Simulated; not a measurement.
# I(V) of Nb(100) / 2 layers NaF / Nb(100), part 2 of 2

How does Nb(100) / 2 layers NaF / Nb(100) conduct as the bias rises, and where does the voltage fall?

unnamed code; plane-wave DFT, PBE+D3(BJ), PAW files; relaxation of a short slab with its lowest layers held; PAW set soft_1 (the session's first sound run).

So far. Step 2 (Relaxation of a short slab): One spacing between layers goes from 2.90 Å at the start to 2.30 Å. The largest force component on a free atom ends at 0.029 eV/Å, under the tolerance of 0.03, after 13 steps.

**3. Under bias**

Bulk layers are now laid under and over the relaxed middle, so that the leads repeat exactly. The density is solved on a 6×6 mesh with one point along the slab's normal, since vacuum closes the cell; the transmission takes a finer 16×16 mesh, because tunnelling weighs small parts of the zone. The current is taken at 300 K, and the energy step of 0.036 eV resolves that Fermi function; the density is filled with the wider smearing of 0.1 eV, which the coarser mesh needs. The outer part of each lead acts as a reservoir.

This step: plane-wave DFT, PBE, PAW files; density and current solved under bias between two reservoirs (Landauer), middle relaxed in a short slab, bulk layers laid on; PAW set soft_1.

System of this step: Nb(100) / 2 layers NaF / Nb(100). The cell holds 33 atoms: 29 Nb, 2 F and 2 Na. Its edges and angles: a = 3.306 Å, b = 3.306 Å, c = 65.208 Å, α = 90.0°, β = 90.0°, γ = 90.0°. It derives from NaF and Nb. Regions: left lead, 15 atoms (15 Nb); barrier, 4 atoms (2 F and 2 Na); right lead, 14 atoms (14 Nb). Vacuum lies along c.

input.yaml

```yaml
crystal:
  lattice:
    - [3.3063, 0.0, 0.0]
    - [0.0, 3.3063, 0.0]
    - [0.0, 0.0, 65.2076007492]
  atoms:
    - { symbol: Nb, position: [0.0, 0.0, 0.1073494488] }
    - { symbol: Nb, position: [0.5, 0.5, 0.1327015547] }
    - { symbol: Nb, position: [0.0, 0.0, 0.1580536606] }
    - { symbol: Nb, position: [0.5, 0.5, 0.1834057665] }
    - { symbol: Nb, position: [0.0, 0.0, 0.2087578725] }
    - { symbol: Nb, position: [0.5, 0.5, 0.2341099784] }
    - { symbol: Nb, position: [0.0, 0.0, 0.2594620843] }
    - { symbol: Nb, position: [0.5, 0.5, 0.2848141902] }
    - { symbol: Nb, position: [0.0, 0.0, 0.3101662961] }
    - { symbol: Nb, position: [0.5, 0.5, 0.335518402] }
    - { symbol: Nb, position: [0.0, 0.0, 0.3608705079] }
    - { symbol: Nb, position: [0.5, 0.5, 0.3862226138] }
    - { symbol: Nb, position: [0.0, 0.0, 0.4115747197] }
    - { symbol: Nb, position: [0.5, 0.5, 0.4365021827] }
    - { symbol: Nb, position: [0.0, 0.0, 0.4590601909] }
    - { symbol: F, position: [0.0, 0.0, 0.4954867929] }
    - { symbol: Na, position: [0.5, 0.5, 0.4945153939] }
    - { symbol: F, position: [0.5, 0.5, 0.5300382197] }
    - { symbol: Na, position: [0.0, 0.0, 0.5308598209] }
    - { symbol: Nb, position: [0.5, 0.5, 0.5662009387] }
    - { symbol: Nb, position: [0.0, 0.0, 0.5884252803] }
    - { symbol: Nb, position: [0.5, 0.5, 0.6137773862] }
    - { symbol: Nb, position: [0.0, 0.0, 0.6391294921] }
    - { symbol: Nb, position: [0.5, 0.5, 0.664481598] }
    - { symbol: Nb, position: [0.0, 0.0, 0.6898337039] }
    - { symbol: Nb, position: [0.5, 0.5, 0.7151858098] }
    - { symbol: Nb, position: [0.0, 0.0, 0.7405379157] }
    - { symbol: Nb, position: [0.5, 0.5, 0.7658900216] }
    - { symbol: Nb, position: [0.0, 0.0, 0.7912421275] }
    - { symbol: Nb, position: [0.5, 0.5, 0.8165942335] }
    - { symbol: Nb, position: [0.0, 0.0, 0.8419463394] }
    - { symbol: Nb, position: [0.5, 0.5, 0.8672984453] }
    - { symbol: Nb, position: [0.0, 0.0, 0.8926505512] }
kpoints:
  mp_grid: { grid: [6, 6, 1] }
hamiltonian:
  xc: pbe
  pseudopotentials: { kind: paw, paw: { folder: soft_1 } }
scf:
  occupations: { method: fermi_dirac, width: 0.1 }
  max_iter: 80
output:
  current_voltage:
    leads: [[5, 7], [26, 28]]
    bias: [0.25, 0.5, 1.0]
    kmesh: [16, 16]
    de: 0.036
    electrode_ends: [14, 19]
  write_potential: true
  write_density: true
  volumetric_format: npy
  elf: true
```

Launch:

```bash
> dft run input.yaml --threads 4 --pin off --max-ram 15360MiB --backend cpu --events-out ev --progress --plain --runs-dir out
```

Numbers of over 12 decimals in the logs are rounded to 6 here.

Log:

```text
[...]
Crystal: 33 atoms, lattice volume = 712.825 Å³
Basis set: ecut = 420 eV, 14065 PW (Γ)
Bands: 246, of which v1, the nominal top of the filled ones, is band 205 counted from 1 (204 counted from 0)
Symmetry: 8 space group operations
[...]
k-points: 10 of 36
[...]
SCF iter   1: F=—  HF=-136629.505152 eV  |F-HF|=—  |Δ(HF+E_count)|=         —  Δρ=7.96e-2  dr2=6.79e2  ethr=3.10e-3  ⟨swp⟩=7.6  Hψ=10603  notcnv=0  defer=8
[...]
SCF iter  13: F=-136606.413577 eV  HF=-136606.413577 eV  |F-HF|=7.04e-9  |Δ(HF+E_count)|=   1.39e-8  Δρ=5.11e-7  dr2=1.19e-8  ethr=2.44e-11  ⟨swp⟩=16.6  Hψ=8579  notcnv=0
SCF 1 converged in 13 iterations: F = -136606.413577 eV  dr2 = 1.19e-8
[...]
bias +0 V, iteration  1: dr2 2.93e-1 eV, mean Fermi level 12.9440 eV
bias +0 V, iteration  2: dr2 1.71e-3 eV, mean Fermi level 12.9430 eV
bias +0 V, iteration  3: dr2 4.63e-4 eV, mean Fermi level 12.9437 eV
bias +0 V, iteration  4: dr2 2.03e-5 eV, mean Fermi level 12.9438 eV
bias +0 V, iteration  5: dr2 8.72e-7 eV, mean Fermi level 12.9439 eV
bias +0 V, iteration  6: dr2 6.82e-8 eV, mean Fermi level 12.9439 eV
bias +0.25 V, iteration  1: dr2 3.57e2 eV, mean Fermi level 12.9421 eV
bias +0.25 V, iteration  2: dr2 1.93e1 eV, mean Fermi level 12.9386 eV
bias +0.25 V, iteration  3: dr2 9.85e-2 eV, mean Fermi level 12.9412 eV
bias +0.25 V, iteration  4: dr2 2.06e-3 eV, mean Fermi level 12.9409 eV
bias +0.25 V, iteration  5: dr2 6.95e-5 eV, mean Fermi level 12.9409 eV
bias +0.25 V, iteration  6: dr2 8.93e-6 eV, mean Fermi level 12.9409 eV
bias +0.25 V, iteration  7: dr2 1.58e-6 eV, mean Fermi level 12.9409 eV
bias +0.25 V, iteration  8: dr2 2.94e-7 eV, mean Fermi level 12.9409 eV
bias +0.25 V, iteration  9: dr2 4.07e-8 eV, mean Fermi level 12.9409 eV
bias +0.5 V, iteration  1: dr2 4.92e-4 eV, mean Fermi level 12.9380 eV
bias +0.5 V, iteration  2: dr2 4.54e-5 eV, mean Fermi level 12.9376 eV
bias +0.5 V, iteration  3: dr2 2.05e-6 eV, mean Fermi level 12.9375 eV
bias +0.5 V, iteration  4: dr2 3.24e-7 eV, mean Fermi level 12.9374 eV
bias +0.5 V, iteration  5: dr2 9.17e-8 eV, mean Fermi level 12.9374 eV
bias +1 V, iteration  1: dr2 1.53e-2 eV, mean Fermi level 12.9303 eV
bias +1 V, iteration  2: dr2 8.96e-4 eV, mean Fermi level 12.9292 eV
bias +1 V, iteration  3: dr2 1.51e-4 eV, mean Fermi level 12.9290 eV
bias +1 V, iteration  4: dr2 9.53e-6 eV, mean Fermi level 12.9289 eV
bias +1 V, iteration  5: dr2 6.44e-7 eV, mean Fermi level 12.9289 eV
bias +1 V, iteration  6: dr2 3.26e-7 eV, mean Fermi level 12.9289 eV
bias +1 V, iteration  7: dr2 6.04e-8 eV, mean Fermi level 12.9288 eV
transmission: 218 of 2160 steps passed
transmission: 432 of 2160 steps passed
[...]
transmission: 2160 of 2160 steps passed
[...]
SCF converged after 13 iterations
Free energy (F): -136606.413577 eV
[...]
Internal energy: -136605.169289 eV  (E = F + TS)
E sigma→0 (E₀):  -136605.791433 eV
Entropy (-TS):   -1.244288 eV (-37.706 meV/atom)
Fermi energy:    12.938494 eV
[...]
--- Band table (eV; the first three rows and the last of 10) ---
  k-point 0: bands = [... 201 lower, 13.2700, 13.2990, 13.2990, 13.3191, 13.3245, 13.3541, 13.3541, 13.4197, ... 37 higher]
  k-point 1: bands = [... 201 lower, 13.0250, 13.0450, 13.0479, 13.1599, 13.1684, 13.2275, 13.3222, 13.3599, ... 37 higher]
  k-point 2: bands = [... 201 lower, 13.1087, 13.1133, 13.1469, 13.1599, 13.1851, 13.2492, 13.2509, 13.2672, ... 37 higher]
  k-point 9: bands = [... 201 lower, 13.0886, 13.0886, 13.5050, 13.5050, 13.6541, 13.6541, 14.1429, 14.1429, ... 37 higher]
--- Current–voltage curve ---
  leads      : [5, 7] from 7.00 to 26.84 and [26, 28] from 38.37 to 58.21 Å, reservoirs outside 19.62 and 45.58
  electrodes : end at 29.93 and 36.92 Å
  density    : 431 bands, filled at a thermal energy of 1.000e-1 eV; current at 300 K
  bias (V)   current (A)   every other point   every other energy   edges, levels   drop (V)   electrons moved   misfit (meV)   iterations
        +0      0.0000e0            0.0000e0             0.0000e0        0.0000e0     +0.000            0.00e0           38.4   6
     +0.25     4.7100e-8           6.5348e-8            4.6872e-8      5.4485e-10     +0.249           4.58e-3           38.3   9
      +0.5     8.1974e-8           5.3265e-8            8.1995e-8      3.4592e-10     +0.498           9.11e-3           37.8   5
        +1     2.3132e-7           1.5229e-7            2.3104e-7       2.3541e-9     +0.999           1.81e-2           37.1   7
  At 0 V the conductance is 2.4481e-7 S, 2.2395e12 S/m².
```

The job ended after 35 min (4 threads of Arm Neoverse V1, shared host; peak memory 7.3 GiB).

This run has no spin polarisation although its electron count is odd.

Numbers from this step:

| Property | Result |
| --- | --- |
| free energy | -136606.4136 eV |
| energy at zero smearing | -136605.7914 eV |
| Fermi energy | 12.94 eV |
| conductance at 0 V | 2.24e12 S/m² |
| conductance at 0 V per cell | 0.003160 G₀ |
| current at 0.25 V | 4.71e-8 A |
| voltage drop at 0.25 V | 0.2491 V |
| current at 0.5 V | 8.20e-8 A |
| voltage drop at 0.5 V | 0.4984 V |
| current at 1 V | 2.31e-7 A |
| voltage drop at 1 V | 0.9985 V |
| cell area | 10.93 Å² |
| I/V at the lowest positive bias, per cell | 0.002432 G₀ |

Cell area 10.932 Å². Table of current through one cell, I by bias:

| bias (V) | current through one cell, I (nA) |
| --- | --- |
| 0.000 | 0 |
| 0.250 | 47.1 |
| 0.500 | 82.0 |
| 1.000 | 231 |

Curves for up to five of the biases; the window between the two Fermi levels is ±V/2. Table of transmission per spin, zone mean by energy, zero at the mean Fermi level; read off at these points:

| energy (eV) | 0 V | 0.25 V | 0.5 V | 1 V |
| --- | --- | --- | --- | --- |
| -0.792 | - | - | - | 9.1e-4 |
| -0.684 | - | - | - | 8.3e-4 |
| -0.576 | - | - | - | 4.6e-4 |
| -0.468 | - | - | 0.00191 | 3.7e-4 |
| -0.324 | - | 0.00456 | 0.00124 | 4.1e-4 |
| -0.252 | 0.0101 | 0.00230 | 0.00131 | 6.0e-4 |
| -0.216 | 0.00759 | 0.00257 | 0.00274 | 6.9e-4 |
| -0.108 | 0.00318 | 0.00570 | 0.00147 | 0.00115 |
| 0.000 | 0.00330 | 0.00216 | 0.00241 | 0.00128 |
| 0.108 | 0.00233 | 0.00208 | 0.00269 | 0.00153 |
| 0.216 | 0.0167 | 0.00120 | 0.00300 | 0.00273 |
| 0.324 | - | 0.00214 | 0.00452 | 0.00534 |
| 0.468 | - | - | 0.00616 | 0.00721 |
| 0.576 | - | - | - | 0.0181 |
| 0.684 | - | - | - | 0.0248 |
| 0.792 | - | - | - | 0.0197 |

Table of open channels of the leads at 0 V, zone mean by energy, zero at the Fermi level:

| energy (eV) | channels left | channels right |
| --- | --- | --- |
| -0.288 | 3.29 | 3.29 |
| -0.252 | 3.21 | 3.21 |
| -0.216 | 3.25 | 3.28 |
| -0.180 | 3.00 | 3.00 |
| -0.144 | 3.06 | 3.00 |
| -0.108 | 2.98 | 2.98 |
| -0.072 | 2.82 | 2.82 |
| -0.036 | 2.65 | 2.65 |
| 0.000 | 2.57 | 2.57 |
| 0.036 | 2.51 | 2.51 |
| 0.072 | 2.48 | 2.48 |
| 0.108 | 2.36 | 2.36 |
| 0.144 | 2.23 | 2.23 |
| 0.180 | 2.18 | 2.18 |
| 0.216 | 2.09 | 2.09 |
| 0.252 | 2.01 | 2.01 |
| 0.288 | 1.87 | 1.87 |

Table of Hartree potential energy less that at 0 V, planar mean by z:

| z (Å) | 0.25 V (eV) | 0.5 V (eV) | 1 V (eV) |
| --- | --- | --- | --- |
| 2 | 0.0498 | 0.101 | 0.202 |
| 4 | 0.101 | 0.204 | 0.406 |
| 6 | 0.125 | 0.249 | 0.496 |
| 8 | 0.122 | 0.243 | 0.485 |
| 10 | 0.122 | 0.243 | 0.485 |
| 12 | 0.122 | 0.243 | 0.485 |
| 14 | 0.122 | 0.243 | 0.485 |
| 16 | 0.122 | 0.243 | 0.484 |
| 18 | 0.121 | 0.242 | 0.483 |
| 20 | 0.122 | 0.243 | 0.485 |
| 22 | 0.121 | 0.242 | 0.484 |
| 24 | 0.122 | 0.242 | 0.485 |
| 26 | 0.121 | 0.241 | 0.484 |
| 28 | 0.121 | 0.239 | 0.480 |
| 30 | 0.122 | 0.243 | 0.485 |
| 32 | 0.0746 | 0.150 | 0.313 |
| 34 | -0.0404 | -0.0782 | -0.136 |
| 36 | -0.125 | -0.249 | -0.495 |
| 38 | -0.127 | -0.255 | -0.512 |
| 40 | -0.128 | -0.256 | -0.514 |
| 42 | -0.128 | -0.256 | -0.515 |
| 44 | -0.128 | -0.256 | -0.515 |
| 46 | -0.128 | -0.256 | -0.514 |
| 48 | -0.128 | -0.256 | -0.514 |
| 50 | -0.128 | -0.256 | -0.514 |
| 52 | -0.128 | -0.257 | -0.516 |
| 54 | -0.128 | -0.256 | -0.515 |
| 56 | -0.128 | -0.256 | -0.514 |
| 58 | -0.128 | -0.256 | -0.515 |
| 60 | -0.130 | -0.260 | -0.519 |
| 62 | -0.0901 | -0.178 | -0.354 |
| 64 | -0.0367 | -0.0712 | -0.141 |

Electrostatic potential energy in the ca plane at fractional y = 0.000, with atoms of Nb and F and Na within 0.2 Å of it. With pseudopotentials it is smooth inside the atoms' cores, unlike the true potential.

Ten even steps from '0' (-57 eV) to '9' (15 eV), each cell a mean:
```
48999610037997400158963479961048999985101489
79999853468998643579997899986689999997434799
99999987889999987899999999999999999999878999
99999999999999999999999999999999999999999999
99999999999999999999999999999999999999999999
99999998999999998999999999999999999999989999
89999865679999865689999999998899999998656899
58999631258998521368975589973269999986212589
38998510037997300158952369950028999984000489
```
Columns run along c (16.0 Å, from fractional 0.37 to 0.62 of the cell; values clipped at the 3rd and 97th percentile), rows up along a (3.3 Å). Atoms in or near the plane, at fractional coordinates: Nb at (0.41, 0.00), Nb at (0.46, 0.00), F at (0.50, 0.00), Na at (0.53, 0.00), Nb at (0.59, 0.00).

Valence density in the ca plane at fractional y = 0.000, with atoms of Nb and F and Na within 0.2 Å of it. It is the smooth field of the valence electrons, not physical close to the nuclei.

Ten steps, logarithmic in the rise over the least value, from '0' (0 e/Å³) to '9' (19 e/Å³), each cell a mean:
```
52112467753113577642258741148961001124676521
32111255542112355521134421014420001113555321
21111123221111223210011100000000001112232211
11111111111111111100000000000000001111111111
11111111111111111100000000000000001111111111
11111112211111122110000000000000001111221111
21111234431112344321123310002210001112444211
42111366652112466631246641036751001124666421
52112467763113577642368852159972001125777521
```
Columns run along c (16.0 Å, from fractional 0.37 to 0.62 of the cell), rows up along a (3.3 Å). Atoms in or near the plane, at fractional coordinates: Nb at (0.41, 0.00), Nb at (0.46, 0.00), F at (0.50, 0.00), Na at (0.53, 0.00), Nb at (0.59, 0.00).

ELF in the ca plane at fractional y = 0.000, with atoms of Nb and F and Na within 0.2 Å of it. It is the smooth field of the valence electrons, not physical close to the nuclei.

Ten even steps from '0' (0.01) to '9' (0.79), each cell a mean:
```
96783242486783343785861598994066561266227768
68852453368852553478731389983025530366425787
23223565323323565333211135541000000356643222
42345555543345555543321000100000001345565323
53455545654455545654332000000000001344566434
22234555432224555432211013310000001355654222
45533564345533564356520268862003310366533554
88873352488873453688951499994047651276326888
83484242583483333762871697894164462166227628
```
Columns run along c (16.0 Å, from fractional 0.35 to 0.60 of the cell), rows up along a (3.3 Å). Atoms in or near the plane, at fractional coordinates: Nb at (0.36, 0.00), Nb at (0.41, 0.00), Nb at (0.46, 0.00), F at (0.50, 0.00), Na at (0.53, 0.00), Nb at (0.59, 0.00).

The biased cycles converged, and the potential of a lead differs from one period to the next by at most 38 meV, within some hundredths of an eV as wanted.

By hand: at 1 V the transmission averages 0.00325 per spin between −V/2 and V/2, so I ≈ G0 T V = 7.748×10⁻⁵ S × 0.00325 × 1 V = 2.5e-7 A, against 2.3e-7 A from the program's sum. The plain mean is rough: it gives the window sharp edges and knows nothing of levels between the steps.

**4. Differences of the sweep**

This step: plane-wave DFT, PBE, PAW files; density and current solved under bias between two reservoirs (Landauer), differences of the sweep; PAW set soft_1.

The dI/dV by differences by bias:

| bias (V) | dI/dV by differences (G0 a cell) |
| --- | --- |
| 0.125 | 0.00243 |
| 0.375 | 0.00180 |
| 0.750 | 0.00385 |

**5. Outcome**

* conductance at 0 V: 2.2e12 S/m²
* current density at 0.25 V: 4.31e11 A/m²
* current density at 0.5 V: 7.50e11 A/m²
* current density at 1 V: 2.12e12 A/m²
* voltage drop at 1 V: 0.999 V

In words: The junction passes 2.1e12 A/m² at 1 V and has a conductance of 2.2e12 S/m² at 0 V. With 0.0032 G0 per surface cell the junction is in the tunnelling regime. 99.9 % of the bias falls between the cuts in the two leads at 1 V, the rest at the reservoirs. I/V changes by a factor of 1.2 from 0.25 to 1 V: the curve is uneven. The conductance at 0 V is 1.3 times I/V at 0.25 V: the 0 V transmission averaged over ±0.125 eV is 0.0030; the step from there to 0.0024 is the change of the transmission under bias. Inside the window of the last bias the transmission varies by a factor of 53, so the current hangs on where the levels lie against the Fermi energies. On every other k-point the current differs by up to 39 % (at 0.25 V), so the mesh isn't converged. A semilocal functional makes the barrier's gap too small, which is expected to leave the current too high. The NaF is strained by 0.90 % in plane.

[Logs are printed without paths, hosts, clocks, repeated set-up lines and the standing remarks that a program may print on its own settings, such as how far it seeks lower states.]

[Hosts, paths, dates, database ids (printed as entryN), source tags and the programs' standing remarks are cut or masked in the printed files.]
